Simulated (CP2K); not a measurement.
# Inner-shell spectrum of p-benzoquinone, part 2 of 3

Where do the core excitations of p-benzoquinone lie (C K edge), and which settings decide that?

CP2K 2026.2; core excitations of p-benzoquinone by linear-response TDDFT with core-valence separation.

So far. Step 2 (Geometry): The optimisation converged. Bond lengths (Å): O1–C2 1.237, C2–C3 1.481, C2–C8 1.481, C3–C4 1.348, C4–C5 1.481, C5–O6 1.237, C5–C7 1.481, C7–C8 1.348, C–H 1.091.

### 4. GW2X correction, C K edge

Level of this step: core excitations by linear-response TDDFT with core-valence separation, all-electron GAPW, PBEh(45%), GW2X correction of the core level (CP2K).

Changed: GW2X switched on. The orbitals of the earlier run with this functional and basis are copied in, so most of the SCF is skipped.

File run.inp:

```
&GLOBAL
  PROJECT mol
  RUN_TYPE ENERGY
  PRINT_LEVEL LOW
  PREFERRED_DIAG_LIBRARY SCALAPACK
&END GLOBAL
&FORCE_EVAL
  &DFT
    BASIS_SET_FILE_NAME EMSL_BASIS_SETS
    POTENTIAL_FILE_NAME POTENTIAL
    AUTO_BASIS RI_XAS MEDIUM
    CHARGE 0
    &MGRID
      CUTOFF 300
      REL_CUTOFF 50
      NGRIDS 5
    &END MGRID
    &QS
      METHOD GAPW
    &END QS
    &POISSON
      PERIODIC NONE
      PSOLVER WAVELET
    &END POISSON
    &SCF
      SCF_GUESS RESTART
      EPS_SCF 1.0E-07
      MAX_SCF 60
    &END SCF
    &XC
      &XC_FUNCTIONAL
        &HYB_GGA_XC_PBEH
          _BETA 0.45
        &END HYB_GGA_XC_PBEH
      &END XC_FUNCTIONAL
      &HF
        FRACTION 0.45
        &MEMORY
          MAX_MEMORY 6000
        &END MEMORY
      &END HF
    &END XC
    &XAS_TDP
      &DONOR_STATES
        DEFINE_EXCITED BY_INDEX
        ATOM_LIST 2 3
        STATE_TYPES 1s 1s
        N_SEARCH 8
        LOCALIZE
      &END DONOR_STATES
      TAMM_DANCOFF T
      N_EXCITED 30
      GRID C 150 200
      &KERNEL
        RI_REGION 3
        &XC_FUNCTIONAL
          &HYB_GGA_XC_PBEH
            _BETA 0.45
          &END HYB_GGA_XC_PBEH
        &END XC_FUNCTIONAL
        &EXACT_EXCHANGE
          FRACTION 0.45
        &END EXACT_EXCHANGE
      &END KERNEL
      &GW2X
      &END GW2X
    &END XAS_TDP
    &LOCALIZE
    &END LOCALIZE
  &END DFT
  &SUBSYS
    &CELL
      ABC 14 14 14
      PERIODIC NONE
    &END CELL
    &TOPOLOGY
      &CENTER_COORDINATES
      &END CENTER_COORDINATES
    &END TOPOLOGY
    &COORD
      O     2.622633    0.540618   -0.000964
      C     1.411303    0.287718   -0.007591
      C     0.406344    1.374532    0.042989
      C    -0.914267    1.106786    0.059883
      C    -1.411303   -0.287718    0.007591
      O    -2.622633   -0.540618    0.000964
      C    -0.406344   -1.374532   -0.042989
      C     0.914267   -1.106786   -0.059883
      H     0.805064    2.389153    0.071655
      H    -1.673432    1.888555    0.104755
      H    -0.805064   -2.389153   -0.071655
      H     1.673432   -1.888555   -0.104755
    &END COORD
    &KIND O
      BASIS_SET aug-cc-pVDZ
      POTENTIAL ALL
    &END KIND
    &KIND C
      BASIS_SET aug-cc-pVDZ
      POTENTIAL ALL
    &END KIND
    &KIND H
      BASIS_SET aug-cc-pVDZ
      POTENTIAL ALL
    &END KIND
  &END SUBSYS
&END FORCE_EVAL
```

Run with:

```sh
> OMP_NUM_THREADS=4 cp2k.psmp -i run.inp -o run.out
```

Numbers of over 12 decimals in the logs are rounded to 6 here.

Log:

```text
 [... SCF ...]
 Total energy:                                              -381.085866
 [...]
  # Start of calculations for donor state of type 1s for atom   2 of kind C
    The following localized MO(s) have been associated with the donor state(s)
    based on the overlap with the components of a minimal STO basis:
                                             Spin   MO index     overlap(sum)
                                                1          3          0.98867
    The next best overlap for spin 1 is 0.00000 for MO with index    1
    Mulliken population analysis retricted to the associated MO(s) yields:
                                                  Spin  MO index     charge
                                                     1         3      0.988
    - GW2X correction for donor MO with spin  1 and MO index    3:
                             iteration                convergence (eV)
                                     1                       11.159744
                                     2                        1.601729
                                     3                        0.014105
                                     4                        0.000001
      Final GW2X shift for this donor MO (eV):   6.325194
    Calculations done:
    First singlet XAS excitation energy (eV):                287.645411
    Ionization potentials for XPS (GW2X):                    295.633769
  # Start of calculations for donor state of type 1s for atom   3 of kind C
    The following localized MO(s) have been associated with the donor state(s)
    based on the overlap with the components of a minimal STO basis:
                                             Spin   MO index     overlap(sum)
                                                1          8          0.97980
    The next best overlap for spin 1 is 0.00000 for MO with index    1
    Mulliken population analysis retricted to the associated MO(s) yields:
                                                  Spin  MO index     charge
                                                     1         8      0.978
    - GW2X correction for donor MO with spin  1 and MO index    8:
                             iteration                convergence (eV)
                                     1                       11.126020
                                     2                        2.010504
                                     3                        0.025807
                                     4                        0.000004
      Final GW2X shift for this donor MO (eV):   5.947150
    Calculations done:
    First singlet XAS excitation energy (eV):                285.980916
    Ionization potentials for XPS (GW2X):                    293.324081
  !===========================================================================!
  !     End of TDDFPT driven X-rays absorption spectroscopy calculations      !
  !===========================================================================!
 ENERGY| Total FORCE_EVAL ( QS ) energy [hartree]           -379.257750
```

Wall time 26 s (4 threads of Arm Neoverse V1, shared host); peak memory 3.1 GiB.

The closing ENERGY line (-379.258 Ha) differs from the SCF total energy (-381.086 Ha); it is printed after the GW2X step and isn't used here.

Against PBEh(45%) in aug-cc-pVDZ, the leading lines move by +6.32 eV (C2, to 287.64) and +5.95 eV (C3, to 285.98).

| atom | GW2X shift (eV) | core ionisation energy (eV) | leading line (eV) | term value (eV) |
| --- | --- | --- | --- | --- |
| C2 | 6.33 | 295.63 | 287.64 | 7.99 |
| C3 | 5.95 | 293.32 | 285.98 | 7.34 |

### 5. Another functional, C K edge

Changed: functional from PBEh(45%) to PBE0.

File run.inp:

```
&GLOBAL
  PROJECT mol
  RUN_TYPE ENERGY
  PRINT_LEVEL LOW
  PREFERRED_DIAG_LIBRARY SCALAPACK
&END GLOBAL
&FORCE_EVAL
  &DFT
    BASIS_SET_FILE_NAME EMSL_BASIS_SETS
    POTENTIAL_FILE_NAME POTENTIAL
    AUTO_BASIS RI_XAS MEDIUM
    CHARGE 0
    &MGRID
      CUTOFF 300
      REL_CUTOFF 50
      NGRIDS 5
    &END MGRID
    &QS
      METHOD GAPW
    &END QS
    &POISSON
      PERIODIC NONE
      PSOLVER WAVELET
    &END POISSON
    &SCF
      SCF_GUESS ATOMIC
      EPS_SCF 1.0E-07
      MAX_SCF 60
    &END SCF
    &XC
      &XC_FUNCTIONAL
        &HYB_GGA_XC_PBEH
        &END HYB_GGA_XC_PBEH
      &END XC_FUNCTIONAL
      &HF
        FRACTION 0.25
        &MEMORY
          MAX_MEMORY 6000
        &END MEMORY
      &END HF
    &END XC
    &XAS_TDP
      &DONOR_STATES
        DEFINE_EXCITED BY_INDEX
        ATOM_LIST 2 3
        STATE_TYPES 1s 1s
        N_SEARCH 8
        LOCALIZE
      &END DONOR_STATES
      TAMM_DANCOFF T
      N_EXCITED 30
      GRID C 150 200
      &KERNEL
        RI_REGION 3
        &XC_FUNCTIONAL
          &HYB_GGA_XC_PBEH
          &END HYB_GGA_XC_PBEH
        &END XC_FUNCTIONAL
        &EXACT_EXCHANGE
          FRACTION 0.25
        &END EXACT_EXCHANGE
      &END KERNEL
    &END XAS_TDP
    &LOCALIZE
    &END LOCALIZE
  &END DFT
  &SUBSYS
    &CELL
      ABC 14 14 14
      PERIODIC NONE
    &END CELL
    &TOPOLOGY
      &CENTER_COORDINATES
      &END CENTER_COORDINATES
    &END TOPOLOGY
    &COORD
      O     2.622633    0.540618   -0.000964
      C     1.411303    0.287718   -0.007591
      C     0.406344    1.374532    0.042989
      C    -0.914267    1.106786    0.059883
      C    -1.411303   -0.287718    0.007591
      O    -2.622633   -0.540618    0.000964
      C    -0.406344   -1.374532   -0.042989
      C     0.914267   -1.106786   -0.059883
      H     0.805064    2.389153    0.071655
      H    -1.673432    1.888555    0.104755
      H    -0.805064   -2.389153   -0.071655
      H     1.673432   -1.888555   -0.104755
    &END COORD
    &KIND O
      BASIS_SET aug-cc-pVDZ
      POTENTIAL ALL
    &END KIND
    &KIND C
      BASIS_SET aug-cc-pVDZ
      POTENTIAL ALL
    &END KIND
    &KIND H
      BASIS_SET aug-cc-pVDZ
      POTENTIAL ALL
    &END KIND
  &END SUBSYS
&END FORCE_EVAL
```

Log:

```text
 [... SCF ...]
 Total energy:                                              -381.072707
 [...]
  # Start of calculations for donor state of type 1s for atom   2 of kind C
    The following localized MO(s) have been associated with the donor state(s)
    based on the overlap with the components of a minimal STO basis:
                                             Spin   MO index     overlap(sum)
                                                1          3          0.98619
[...]
Mulliken population analysis retricted to the associated MO(s) yields:
                                                  Spin  MO index     charge
                                                     1         7      0.974
    Calculations done:
    First singlet XAS excitation energy (eV):                274.072489
  !===========================================================================!
  !     End of TDDFPT driven X-rays absorption spectroscopy calculations      !
  !===========================================================================!
 ENERGY| Total FORCE_EVAL ( QS ) energy [hartree]           -381.072707
```

Run time: 72 s. Hardware: 4 threads; peak memory 3 GiB.

Against PBEh(45%) in aug-cc-pVDZ, the leading lines move by -5.71 eV (C2, to 275.61) and -5.96 eV (C3, to 274.07); the strength of C2's goes from 0.0472 to 0.0257. The next line of C2 over the strength cut lies 3.61 eV higher, against 4.38.

### 6. GW2X on another functional, C K edge

Changed: functional from PBEh(45%) to PBE0 and GW2X switched on. The orbitals of the earlier run with this functional and basis are copied in, so most of the SCF is skipped.

File run.inp:

```
&GLOBAL
  PROJECT mol
  RUN_TYPE ENERGY
  PRINT_LEVEL LOW
  PREFERRED_DIAG_LIBRARY SCALAPACK
&END GLOBAL
&FORCE_EVAL
  &DFT
    BASIS_SET_FILE_NAME EMSL_BASIS_SETS
    POTENTIAL_FILE_NAME POTENTIAL
    AUTO_BASIS RI_XAS MEDIUM
    CHARGE 0
    &MGRID
      CUTOFF 300
      REL_CUTOFF 50
      NGRIDS 5
    &END MGRID
    &QS
      METHOD GAPW
    &END QS
    &POISSON
      PERIODIC NONE
      PSOLVER WAVELET
    &END POISSON
    &SCF
      SCF_GUESS RESTART
      EPS_SCF 1.0E-07
      MAX_SCF 60
    &END SCF
    &XC
      &XC_FUNCTIONAL
        &HYB_GGA_XC_PBEH
        &END HYB_GGA_XC_PBEH
      &END XC_FUNCTIONAL
      &HF
        FRACTION 0.25
        &MEMORY
          MAX_MEMORY 6000
        &END MEMORY
      &END HF
    &END XC
    &XAS_TDP
      &DONOR_STATES
        DEFINE_EXCITED BY_INDEX
        ATOM_LIST 2 3
        STATE_TYPES 1s 1s
        N_SEARCH 8
        LOCALIZE
      &END DONOR_STATES
      TAMM_DANCOFF T
      N_EXCITED 30
      GRID C 150 200
      &KERNEL
        RI_REGION 3
        &XC_FUNCTIONAL
          &HYB_GGA_XC_PBEH
          &END HYB_GGA_XC_PBEH
        &END XC_FUNCTIONAL
        &EXACT_EXCHANGE
          FRACTION 0.25
        &END EXACT_EXCHANGE
      &END KERNEL
      &GW2X
      &END GW2X
    &END XAS_TDP
    &LOCALIZE
    &END LOCALIZE
  &END DFT
  &SUBSYS
    &CELL
      ABC 14 14 14
      PERIODIC NONE
    &END CELL
    &TOPOLOGY
      &CENTER_COORDINATES
      &END CENTER_COORDINATES
    &END TOPOLOGY
    &COORD
      O     2.622633    0.540618   -0.000964
      C     1.411303    0.287718   -0.007591
      C     0.406344    1.374532    0.042989
      C    -0.914267    1.106786    0.059883
      C    -1.411303   -0.287718    0.007591
      O    -2.622633   -0.540618    0.000964
      C    -0.406344   -1.374532   -0.042989
      C     0.914267   -1.106786   -0.059883
      H     0.805064    2.389153    0.071655
      H    -1.673432    1.888555    0.104755
      H    -0.805064   -2.389153   -0.071655
      H     1.673432   -1.888555   -0.104755
    &END COORD
    &KIND O
      BASIS_SET aug-cc-pVDZ
      POTENTIAL ALL
    &END KIND
    &KIND C
      BASIS_SET aug-cc-pVDZ
      POTENTIAL ALL
    &END KIND
    &KIND H
      BASIS_SET aug-cc-pVDZ
      POTENTIAL ALL
    &END KIND
  &END SUBSYS
&END FORCE_EVAL
```

Log:

```text
 [... SCF ...]
 Total energy:                                              -381.072707
 [...]
  # Start of calculations for donor state of type 1s for atom   2 of kind C
    The following localized MO(s) have been associated with the donor state(s)
    based on the overlap with the components of a minimal STO basis:
                                             Spin   MO index     overlap(sum)
                                                1          3          0.98619
[...]
4                        0.000004
      Final GW2X shift for this donor MO (eV):  13.174159
    Calculations done:
    First singlet XAS excitation energy (eV):                287.246648
    Ionization potentials for XPS (GW2X):                    293.108421
  !===========================================================================!
  !     End of TDDFPT driven X-rays absorption spectroscopy calculations      !
  !===========================================================================!
 ENERGY| Total FORCE_EVAL ( QS ) energy [hartree]           -379.237952
```

The job ended after 26 s (4 threads; peak memory 3.1 GiB).

The closing ENERGY line (-379.238 Ha) differs from the SCF total energy (-381.073 Ha); it is printed after the GW2X step and isn't used here.

Against PBEh(45%) in aug-cc-pVDZ, the leading lines move by +7.78 eV (C2, to 289.10) and +7.22 eV (C3, to 287.25). The next line of C2 over the strength cut lies 3.61 eV higher, against 4.38.

| atom | GW2X shift (eV) | core ionisation energy (eV) | leading line (eV) | term value (eV) |
| --- | --- | --- | --- | --- |
| C2 | 13.49 | 295.26 | 289.10 | 6.16 |
| C3 | 13.17 | 293.11 | 287.25 | 5.86 |

### 7. Another basis, C K edge

Changed: basis from aug-cc-pVDZ to 6-31G*.

File run.inp:

```
&GLOBAL
  PROJECT mol
  RUN_TYPE ENERGY
  PRINT_LEVEL LOW
  PREFERRED_DIAG_LIBRARY SCALAPACK
&END GLOBAL
&FORCE_EVAL
  &DFT
    BASIS_SET_FILE_NAME EMSL_BASIS_SETS
    POTENTIAL_FILE_NAME POTENTIAL
    AUTO_BASIS RI_XAS MEDIUM
    CHARGE 0
    &MGRID
      CUTOFF 300
      REL_CUTOFF 50
      NGRIDS 5
    &END MGRID
    &QS
      METHOD GAPW
    &END QS
    &POISSON
      PERIODIC NONE
      PSOLVER WAVELET
    &END POISSON
    &SCF
      SCF_GUESS ATOMIC
      EPS_SCF 1.0E-07
      MAX_SCF 60
    &END SCF
    &XC
      &XC_FUNCTIONAL
        &HYB_GGA_XC_PBEH
          _BETA 0.45
        &END HYB_GGA_XC_PBEH
      &END XC_FUNCTIONAL
      &HF
        FRACTION 0.45
        &MEMORY
          MAX_MEMORY 6000
        &END MEMORY
      &END HF
    &END XC
    &XAS_TDP
      &DONOR_STATES
        DEFINE_EXCITED BY_INDEX
        ATOM_LIST 2 3
        STATE_TYPES 1s 1s
        N_SEARCH 8
        LOCALIZE
      &END DONOR_STATES
      TAMM_DANCOFF T
      N_EXCITED 30
      GRID C 150 200
      &KERNEL
        RI_REGION 3
        &XC_FUNCTIONAL
          &HYB_GGA_XC_PBEH
            _BETA 0.45
          &END HYB_GGA_XC_PBEH
        &END XC_FUNCTIONAL
        &EXACT_EXCHANGE
          FRACTION 0.45
        &END EXACT_EXCHANGE
      &END KERNEL
    &END XAS_TDP
    &LOCALIZE
    &END LOCALIZE
  &END DFT
  &SUBSYS
    &CELL
      ABC 14 14 14
      PERIODIC NONE
    &END CELL
    &TOPOLOGY
      &CENTER_COORDINATES
      &END CENTER_COORDINATES
    &END TOPOLOGY
    &COORD
      O     2.622633    0.540618   -0.000964
      C     1.411303    0.287718   -0.007591
      C     0.406344    1.374532    0.042989
      C    -0.914267    1.106786    0.059883
      C    -1.411303   -0.287718    0.007591
      O    -2.622633   -0.540618    0.000964
      C    -0.406344   -1.374532   -0.042989
      C     0.914267   -1.106786   -0.059883
      H     0.805064    2.389153    0.071655
      H    -1.673432    1.888555    0.104755
      H    -0.805064   -2.389153   -0.071655
      H     1.673432   -1.888555   -0.104755
    &END COORD
    &KIND O
      BASIS_SET 6-31G*
      POTENTIAL ALL
    &END KIND
    &KIND C
      BASIS_SET 6-31G*
      POTENTIAL ALL
    &END KIND
    &KIND H
      BASIS_SET 6-31G*
      POTENTIAL ALL
    &END KIND
  &END SUBSYS
&END FORCE_EVAL
```

Log:

```text
 [... SCF ...]
 Total energy:                                              -381.028107
 [...]
  # Start of calculations for donor state of type 1s for atom   2 of kind C
    The following localized MO(s) have been associated with the donor state(s)
    based on the overlap with the components of a minimal STO basis:
                                             Spin   MO index     overlap(sum)
                                                1          3          0.99884
[...]
Mulliken population analysis retricted to the associated MO(s) yields:
                                                  Spin  MO index     charge
                                                     1         8      0.998
    Calculations done:
    First singlet XAS excitation energy (eV):                279.987425
  !===========================================================================!
  !     End of TDDFPT driven X-rays absorption spectroscopy calculations      !
  !===========================================================================!
 ENERGY| Total FORCE_EVAL ( QS ) energy [hartree]           -381.028107
```

Elapsed: 38 s, on 4 threads; peak memory 1.8 GiB; 81 s of CPU time.

Against PBEh(45%) in aug-cc-pVDZ, the leading lines move by -0.01 eV (C2, to 281.31) and -0.04 eV (C3, to 279.99). The next line of C2 over the strength cut lies 4.51 eV higher, against 4.38.

| atom | energy (eV) | states | strength, one atom |
| --- | --- | --- | --- |
| C2 (bonded to 2 C and O), 2 alike | 281.31 | 1 | 0.0457 |
|  | 285.82 | 1 | 0.0286 |
|  | 289.42 | 1 | 0.0097 |
|  | 290.43 | 1 | 0.0112 |
| C3 (bonded to 2 C and H), 4 alike | 279.99 | 1 | 0.0360 |
|  | 283.22 | 1 | 0.0176 |
|  | 285.25 | 1 | 0.0022 |
|  | 286.26 | 1 | 0.0288 |

(Part 2 of 3 ends here.)

[Banner, clock and machine lines of the logs are left out without a mark of their own.]

[Logs are printed without paths, hosts, clocks, repeated set-up lines and the standing remarks that a program may print on its own settings, such as how far it seeks lower states.]

[Hosts, paths, dates, database ids (printed as entryN), source tags and the programs' standing remarks are cut or masked in the printed files.]
